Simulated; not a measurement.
Records of electronic-structure calculations.

## A hypothetical structure for BaRu2N2

The structure is tetragonal, space group I4/mmm (No. 139). The conventional cell has a = 3.698 Å, b = 3.698 Å, c = 11.333 Å, α = 90.00°, β = 90.00°, γ = 90.00°. Ba has 8 N at 3.19 Å nearest. Nearest to Ru lie 4 N at 2.11 Å. N has 4 Ru at 2.11 Å and 4 Ba at 3.19 Å nearest. Farther neighbours and most contacts between anions are not listed.

```
Ba Ru N
1.0
    -1.84885    1.84885    5.66663
     1.84885   -1.84885    5.66663
     1.84885    1.84885   -5.66663
Ba Ru N
1 2 2
Direct
  0.00000 0.00000 0.00000
  0.25000 0.75000 0.50000
  0.75000 0.25000 0.50000
  0.33936 0.33936 0.00000
  0.66064 0.66064 0.00000
```

```yaml
method: DFT, PBE, plane-wave PAW, files of the set soft_1, scalar-relativistic, no spin, cell and ions relaxed at zero pressure; PAW set soft_1 (and 1 further level or step)
program: unnamed code
settings_of_one_run: cutoff 420 eV, 10×10×10 k-mesh, Fermi-Dirac occupations, smearing width 0.05 eV, PAW set soft 1
cost: 2 runs, 50 s in all on 4 threads of Arm Neoverse V1, shared host (the runs of this entry)
notes: Bands cross the Fermi level, so it is a metal or semimetal at this level. Spin-orbit coupling is left out, which can matter for elements this heavy. The runs have no spin, and magnetism wasn’t tested.
space_group_relaxed: I4/mmm
conventional_cell: a = 3.698, b = 3.698, c = 11.333 Å; α = 90.0°, β = 90.0°, γ = 90.0°
volume_per_atom: 15.50 Å³ (guess 17.50)
```

BaRu2N2 relaxes to I4/mmm with a = 3.698, b = 3.698 and c = 11.333 Å. The guessed volume was 13 % too large.

[Logs are printed without paths, hosts, clocks, repeated set-up lines and the standing remarks that a program may print on its own settings, such as how far it seeks lower states.]

[Hosts, paths, dates, database ids (printed as entryN), source tags and the programs' standing remarks are cut or masked in the printed files.]
